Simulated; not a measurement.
## (GaAs)3(MgS)1 [001] superlattice, started as zinc blende: phonon inputs changed

Which inputs matter for the phonons of (GaAs)3(MgS)1 [001] superlattice, started as zinc blende, and which break the run?

Method: DFT LDA, scalar-relativistic, plane waves, PAW.

This is a report of a sequence of runs, with most program output left out.

The structure was built from a prototype and need not be the compound's stable phase.

## 1. The starting structure

The structure is orthorhombic, space group Pmm2 (No. 25). The conventional cell has a = 3.957 Å, b = 3.996 Å, c = 11.252 Å, α = 90.00°, β = 90.00°, γ = 90.00°. Nearest to As lie 4 Ga at 2.40 to 2.45 Å. Nearest to As lie 4 Ga at 2.41 to 2.46 Å. Nearest to As lie 2 Ga at 2.39 Å and 2 Mg at 2.49 Å. Nearest to Ga lie 2 S at 2.39 Å and 2 As at 2.40 Å. Ga has 4 As at 2.41 to 2.45 Å nearest. Ga has 4 As at 2.39 to 2.46 Å nearest. Farther neighbours and most contacts between anions are not listed.

## 2. Zone-centre response

The cell comes from relaxations at this level that are not shown. The zone centre is the only wavevector solved here; it holds the modes that light can see, as far as symmetry allows. No field response is asked, since the mesh shows no gap.

input.yaml

```yaml
crystal:
  lattice:
    - [2.7980716465, 2.7980716465, 0.0]
    - [-2.8258871235, 2.8258871235, 0.0]
    - [0.0, 0.0, 11.2517200442]
  atoms:
    - { symbol: As, position: [0.5, 0.0, 0.1229510925] }
    - { symbol: As, position: [1.0, 0.5, 0.3710015129] }
    - { symbol: As, position: [0.5, 0.0, 0.6180840792] }
    - { symbol: Ga, position: [0.0, 0.0, 0.0028718072] }
    - { symbol: Ga, position: [0.5, 0.5, 0.2493459244] }
    - { symbol: Ga, position: [0.0, 0.0, 0.4983856078] }
    - { symbol: Mg, position: [0.5, 0.5, 0.750829773] }
    - { symbol: S, position: [1.0, 0.5, 0.8865302029] }
kpoints:
  mp_grid: { grid: [12, 12, 4] }
hamiltonian:
  xc: lda
scf:
  occupations: { method: methfessel_paxton, width: 0.2 }
output:
  eigenvalues: true
phonons:
  method: dfpt
```

The run is started by

```sh
dft run input.yaml --threads 4 --pin off --max-ram 14336MiB --backend cpu --events-out ev --progress --plain --runs-dir out
```

Elapsed: 18 min, on 4 threads of Arm Neoverse V2, shared host; peak memory 6.8 GiB.

Numbers from this step:

```
volume per atom                                         : 22.24 Å³
gap on the k-mesh                                       : 0 eV
sum-rule residual before enforcement                    : 5.02e-5 eV/Å²
point group                                             : mm2
highest optical mode at the zone centre (no LO-TO term) : 332.6 cm⁻¹
lowest optical zone-centre mode                         : 56.47 cm⁻¹
```

Patterns of degenerate modes are one choice out of their space. Modes at Γ, with each element's share of the kinetic energy:

```
mode  frequency (cm⁻¹)  symmetry  As %  Ga %  Mg %  S %
   1               0.0  acoustic    46    43     5    7
   2               0.0  acoustic    46    43     5    7
   3               0.0  acoustic    46    43     5    7
   4              56.5        B1    43    47     5    6
   5              59.5        B2    50    42     7    1
   6              61.8        B2    57    29    12    2
   7              73.9        B1    45    54     0    0
   8              76.2        B2    13    75     0   11
   9              88.2        B1    12    10    42   36
  10             119.0        A1    49    46     1    3
  11             150.3        A1    40    35    10   15
  12             229.9        B2    37    39     0   24
  13             230.5        A1    74     8     1   17
  14             234.4        B2    41    43     0   16
  15             245.1        A1     9    72    13    5
  16             255.9        B2    32    30     0   38
  17             263.5        B1    50    50     0    0
  18             265.0        A1    47    52     0    0
  19             271.8        B1    53    47     0    0
  20             279.4        B1    39    34    14   13
  21             284.3        A1    31    37    18   14
  22             292.3        B1    12    15    34   39
  23             326.8        A1     4     7    51   39
  24             332.6        B2    23     0    76    1
```

Displacements in mode 4 (56.5 cm⁻¹), the largest set to 1:
```
As1 -0.78 -0.78  0.00
As2  0.19  0.19  0.00
As3  0.95  0.95  0.00
Ga4 -0.89 -0.89  0.00
Ga5  0.08  0.08  0.00
Ga6  1.00  1.00  0.00
Mg7 -0.72 -0.72  0.00
S8  -0.69 -0.69  0.00
```

Displacements in mode 20 (279.4 cm⁻¹), the largest set to 1:
```
As1  0.92  0.92  0.00
As2  0.27  0.27  0.00
As3  0.03  0.03  0.00
Ga4 -0.86 -0.86  0.00
Ga5 -0.34 -0.34  0.00
Ga6 -0.07 -0.07  0.00
Mg7  1.00  1.00  0.00
S8  -0.84 -0.84  0.00
```

Before it was imposed, the acoustic sum rule was missed by 5.0e-5 eV/Å². Small misses are needed for a sound result but don't prove that mesh and cutoff are converged. The lowest optical mode is real, 56.5 cm⁻¹.

## 3. Test: Raman by displacements

The change under test: Raman by displacements. Against the base run the input also has a cap on SCF iterations.

Changes to input.yaml since step 2:

```diff
@@ -20,2 +20,3 @@
   occupations: { method: methfessel_paxton, width: 0.2 }
+  max_iter: 80
 output:
@@ -23,2 +24,4 @@
 phonons:
-  method: dfpt
+  method: fd
+  supercell: [1, 1, 1]
+  raman: true
```

It took 0.02 s on 4 threads; peak memory 0.03 GiB.

The program refused the input before any cycle.

The program's message: “Error: invalid value for `phonons.raman`: set with method: fd — Raman tensors are formed of the response to a field inside a basis, which finite displacements do not solve; remove raman or use method: …”

The fault put into the input: Raman tensors asked of finite displacements.

## 4. Test: a typed displacement of 0.01 Å

The change under test: a typed displacement of 0.01 Å. A short step drowns in force noise and a long one picks up anharmonic terms. Against the base run the input also has finite displacements, to which this key belongs, in place of linear response, in the unit cell.

Changes to input.yaml since step 3:

```diff
@@ -20,3 +20,2 @@
   occupations: { method: methfessel_paxton, width: 0.2 }
-  max_iter: 80
 output:
@@ -26,2 +25,2 @@
   supercell: [1, 1, 1]
-  raman: true
+  amplitude: 0.01
```

It took 11 min on 4 threads; peak memory 1.9 GiB.

The run was cut off at its time limit.

The program's message: “Warning: RAYON”

## 5. Summary of results

```yaml
highest_optical_mode_at_the_zone_centre_no_lo_to_term_base: 333 cm⁻¹
lowest_optical_zone_centre_mode_base: 56.5 cm⁻¹
```

In words: With Raman by displacements the run was refused at the start: Raman tensors asked of finite displacements. With a typed displacement of 0.01 Å the run was stopped at its time limit after 650 s, which says nothing on the setting. With no gap, or one that is small against the smearing, the frequencies hang on the k mesh and the smearing, most of all near Kohn anomalies. A semilocal functional can close a gap that the real compound would have, so the metallic treatment may be an artefact of the level. The starting cell was built on a prototype and not taken from a measurement, so the phase need not exist. These are harmonic frequencies at zero temperature: anharmonic shifts, linewidths and thermal expansion are left out.

[Logs are printed without paths, hosts, clocks, repeated set-up lines and the standing remarks that a program may print on its own settings, such as how far it seeks lower states.]

[Hosts, paths, dates, database ids (printed as entryN), source tags and the programs' standing remarks are cut or masked in the printed files.]
